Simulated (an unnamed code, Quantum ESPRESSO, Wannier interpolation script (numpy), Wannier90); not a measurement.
# Spin Hall response of honeycomb Si sheet capped with I on both sides, part 2 of 2

Wanted: a Wannier model of honeycomb Si sheet capped with I on both sides with spin–orbit coupling and its spin Hall conductivity.

unnamed code; PBE, plane waves, spinors with spin–orbit coupling; Wannier interpolation.

So far. Step 4 (Self-consistent run): The run, held to time reversal, converged; its Fermi energy lies at 0.72 eV on this program's zero. Step 5 (Topological invariants): The Z₂ index is 0: no edge states are protected by time reversal.

## (6) Overlaps and projections

Level of this step: PBE plane-wave DFT on spinors with spin-orbit coupling, PAW potentials; Wannier functions; PAW set soft_1 (unnamed code).

Hall sums need up to millions of k-points, far too many to solve directly. Wannier functions carry the Hamiltonian from a coarse mesh to any point. States in the frozen window are kept exactly on the mesh, and the wide outer window gives the s and p orbitals states to project on.

Trial orbitals: Si 3s, Si 3p, I 5s and I 5p (32 spinor functions). The windows are counted from the Fermi energy of the run before: outer to 10.6 eV above it, frozen to 3.1 eV.

Contents of input.yaml:

```yaml
crystal:
  lattice:
    - [4.0619561204, 0.0, 0.0]
    - [-2.0309780602, 3.5177571893, 0.0]
    - [0.0, 0.0, 18.5]
  atoms:
    - { symbol: Si, position: [0.3333333333, 0.6666666667, 0.5184368438] }
    - { symbol: Si, position: [0.6666666667, 0.3333333333, 0.4815631562] }
    - { symbol: I, position: [0.3333333333, 0.6666666667, 0.652318372] }
    - { symbol: I, position: [0.6666666667, 0.3333333333, 0.347681628] }
kpoints:
  mp_grid: { grid: [6, 6, 1] }
scf:
  occupations: { method: fermi_dirac, width: 0.05 }
  n_extra_bands: 12
  max_iter: 120
  lower_state_search: "off"
hamiltonian:
  xc: pbe
  pseudopotentials: { kind: paw_fr, paw: { folder: soft_1 } }
magnetization:
  noncollinear: true
  spin_orbit: true
checkpoint:
  read: ck
output:
  wannier:
    kmesh: [4, 4, 1]
    projections:
      - { species: Si, l: s, shell: 3 }
      - { species: Si, l: p, shell: 3 }
      - { species: I, l: s, shell: 5 }
      - { species: I, l: p, shell: 5 }
    seedname: w
    disentanglement: { window: [-13.05, 11.31], frozen_window: [-13.05, 3.78] }
```

The run is started by

```console
$ dft run input.yaml --threads 4 --pin off --max-ram 10240MiB --backend cpu --events-out ev --progress --plain --runs-dir out
```

Numbers of over 12 decimals in the logs are rounded to 6 here.

The program printed:

```text
[...]
Crystal: 4 atoms, lattice volume = 264.346 Å³
Basis set: ecut = 420 eV, 5149 PW (Γ)
Bands: 54, of which v1, the nominal top of the filled ones, is band 42 counted from 1 (41 counted from 0)
Symmetry: 12 space group operations + 12 with time reversal
[...]
k-points: 7 of 36
Projection manifold: j_resolved (fully-relativistic pseudo-atomic orbitals)
[...]
SCF iter   3: F=-16304.232070 eV  HF=-16304.232070 eV  |F-HF|=2.83e-9  |Δ(HF+E_count)|=   1.37e-9  Δρ=2.05e-6  dr2=1.96e-8  dr2_m=0.00e0 (ungated)  ethr=1.28e-10  |M|=0.00e0 ∫|m|=0.00e0 μB  |m|>n=0.0e0 m-floor=0.0e0 τ_xc=0.0e0  ⟨swp⟩=1.0  Hψ=406  notcnv=0
SCF 1 converged in 3 iterations: F = -16304.232070 eV  dr2 = 1.96e-8
[...]
the Wannier pass solved 7 of the 16 points of its mesh, and has the states at the others by symmetry: states obtained by the crystal's operations at points that were solved too leave a residual of 2.08e-13 eV (read by the count's bands and the next), within 1.11e-5 eV
[...]
SCF converged after 3 iterations
Magnetization: |M| = 0.0000 μB,  M = (+0.0000, +0.0000, +0.0000) μB
Absolute magnetization: 0.0000 μB (∫|m|)
  site 0: m = (+0.0000, +0.0000, +0.0000) μB, |m| = 0.0000 μB  (R = 1.01 Å)
  site 1: m = (+0.0000, +0.0000, +0.0000) μB, |m| = 0.0000 μB  (R = 1.01 Å)
  site 2: m = (+0.0000, +0.0000, +0.0000) μB, |m| = 0.0000 μB  (R = 1.02 Å)
  site 3: m = (+0.0000, +0.0000, +0.0000) μB, |m| = 0.0000 μB  (R = 1.02 Å)
Free energy (F): -16304.232070 eV
[...]
Internal energy: -16304.230740 eV  (E = F + TS)
E sigma→0 (E₀):  -16304.231405 eV
Entropy (-TS):   -0.001330 eV (-0.332 meV/atom)
Fermi energy:    0.723484 eV
[...]
--- Band table (eV; the first three rows and the last of 7) ---
  k-point 0: bands = [... 38 lower, 0.0241, 0.0241, 0.5883, 0.5883, 0.8598, 0.8598, 1.8811, 1.8811, ... 8 higher]
  k-point 1: bands = [... 38 lower, -0.4653, -0.4653, 0.1733, 0.1733, 1.7491, 1.7491, 2.1273, 2.1273, ... 8 higher]
  k-point 2: bands = [... 38 lower, -0.8932, -0.8932, -0.1992, -0.1992, 1.3313, 1.3313, 2.4656, 2.4656, ... 8 higher]
  k-point 6: bands = [... 38 lower, -1.7611, -1.7611, -1.5528, -1.5528, 2.9992, 2.9992, 3.0347, 3.0347, ... 8 higher]
```

It took 26 s on 4 threads of Intel Xeon Platinum 8375C at 2.90GHz (Ice Lake), shared host; peak memory 1.5 GiB.

The run wrote the overlaps, projections and energies for the next step.

## (7) Berry-phase sums

The spin Berry curvature peaks sharply where spin–orbit coupling splits states near the Fermi energy, so the sum is repeated on finer meshes, and a temperature smooths the occupation step.

A script picks the subspace from the projections, lowers the spread by a short descent, and takes spin and orbital operators from the orthonormalised projections. Pairs of states closer than 0.02 eV are damped in the spin and orbital sums (the key broadening serves the optics alone). Meshes are rounded to multiples of the Wannier mesh, and the results are averaged over the point group, which imposes its zeros and equalities. The tops of the windows are set anew from the energies on the Wannier mesh. The cell holds 18.5 Å along the normal, vacuum included. Logs give S/cm of that cell; tables and results give the sheet's conductance, and components with a current or field along the normal have no meaning.

Contents of berry.in:

```
seed = w
model = projections
fermi_energy = 0.72404
temperature = 300
threads = 4
meshes = 48 48 1  100 100 1  148 148 1
reduce_mesh = true
outer_window = -13.05 11.05
frozen_window = -13.05 3.86
subspace_iterations = 15
spread_steps = 150
start = atomic
broadening = 0.1
bands_file = bands.tsv
path = 0 0 0  0.5 0 0  0.33333333 0.33333333 0  0 0 0
check_window = 1.64
```

The run is started by

```console
$ python berry.py berry.in
```

The program printed:

```text
Wannier interpolation of Berry-phase quantities

 bands 86, functions 32, k-points 16 (4 4 1), neighbours 8
 states in the outer window: 62 to 64; frozen: 26 to 30
 subspace: Omega_I = 49.8279 A^2 after 15 iterations; least singular value of the projections 3.84e-01; spread descent 143 steps; share on the trial orbitals 0.9746
 total spread 60.4295 A^2
   n      centre (A)                     spread (A^2)
   1    0.6172    2.7016    9.8194     2.0122
   2   -0.6173    2.7016    9.8193     2.0120
   3    1.4138    0.8161    8.6806     2.0123
   4    2.6483    0.8162    8.6809     2.0120
   5    0.0001    2.3453    8.7846     2.3002
   6    0.0000    2.3453    8.7846     2.3003
[...]
sums are averaged over 24 operations of the point group (12 with time reversal)

 bands on the path within 1.64 eV of the Fermi level: miss against the run's own, r.m.s. 52.8 meV, largest 325 meV (428 levels)
 model ready after 3 s

 anomalous Hall conductivity at the Fermi level (S/cm)
   mesh            T = 0: yz          zx          xy    |  T: yz          zx          xy       seconds   points summed
   48   48    1          0.0         0.0         0.0  |         0.0         0.0         0.0       1.1      2304
  100  100    1          0.0         0.0         0.0  |         0.0         0.0         0.0       0.5      1040
  148  148    1          0.0         0.0         0.0  |         0.0         0.0         0.0       1.0      2128
 mesh 48 48 1: spin Hall z:xy x:yz y:zx       0.6       2.1       2.0; orbital    -170.8      18.9    -154.8; Nernst   0.000   0.000   0.000
 mesh 100 100 1: spin Hall z:xy x:yz y:zx       0.3       2.0       1.9; orbital    -174.8      18.6    -159.1; Nernst   0.000   0.000   0.000
 mesh 148 148 1: spin Hall z:xy x:yz y:zx       0.3       2.0       1.9; orbital    -174.8      18.6    -159.1; Nernst   0.000   0.000   0.000
 largest part removed by the averaging on the shifted mesh 48 48 1 (noise of model and mesh): ahc 0, shc 0, ohc 10

 at the Fermi level, T = 300 K: states below 22.000, density of states 0.001 /eV a cell
[...]
plasma energies xx yy zz (eV):    0.027    0.027    0.000
[...]
spin Hall conductivity ((hbar/e) S/cm); rows current, columns field
   x        -0.1        0.0        0.0
             0.0        0.1        2.0
             0.0       -1.9        0.0
   y         0.0        0.1       -2.0
             0.1        0.0        0.0
             1.9        0.0        0.0
   z         0.0        0.3        0.0
            -0.3        0.0        0.0
             0.0        0.0        0.0
 orbital (atom-centred) Hall conductivity ((hbar/e) S/cm); rows current, columns field
   x        34.1        0.0        0.0
             0.0      -34.1       18.6
             0.0      159.1        0.0
   y         0.0      -34.1      -18.6
           -34.1        0.0        0.0
          -159.1        0.0        0.0
   z         0.0     -174.8        0.0
           174.8        0.0        0.0
             0.0        0.0        0.0
[...]
done after 5 s
```

Run time: 5.5 s. Hardware: 4 threads; peak memory 0.13 GiB; 13 s of CPU time.

The model misses the run's bands near the Fermi energy by more than 50 meV r.m.s. or 400 meV, so its sums are not taken as properties.

Read from the output:

```yaml
least_singular_value_of_the_projections: 0.3836
miss_along_the_path_near_the_fermi_energy_r_m_s: 0.05284 eV
miss_along_the_path_near_the_fermi_energy_largest: 0.3250 eV
```

## (8) Results

```json
{
  "Hall conductivities": "none obtained"
}
```

What this shows: No Hall value is taken from this chain: the model missed its limits, as told above.

[Logs and program files are shortened in this print: banners, set-up blocks, solver, clock and traceback lines can be left out without a mark of their own.]

[Logs are printed without paths, hosts, clocks, repeated set-up lines and the standing remarks that a program may print on its own settings, such as how far it seeks lower states.]

[Hosts, paths, dates, database ids (printed as entryN), source tags and the programs' standing remarks are cut or masked in the printed files.]

[Where a cell is said to come from a database of computed structures, the database is the Materials Project.]

[Lattice constants of own cells that a recipe calls measured were typed without a cited source.]

[This study's Quantum ESPRESSO runs used version 7.5.]
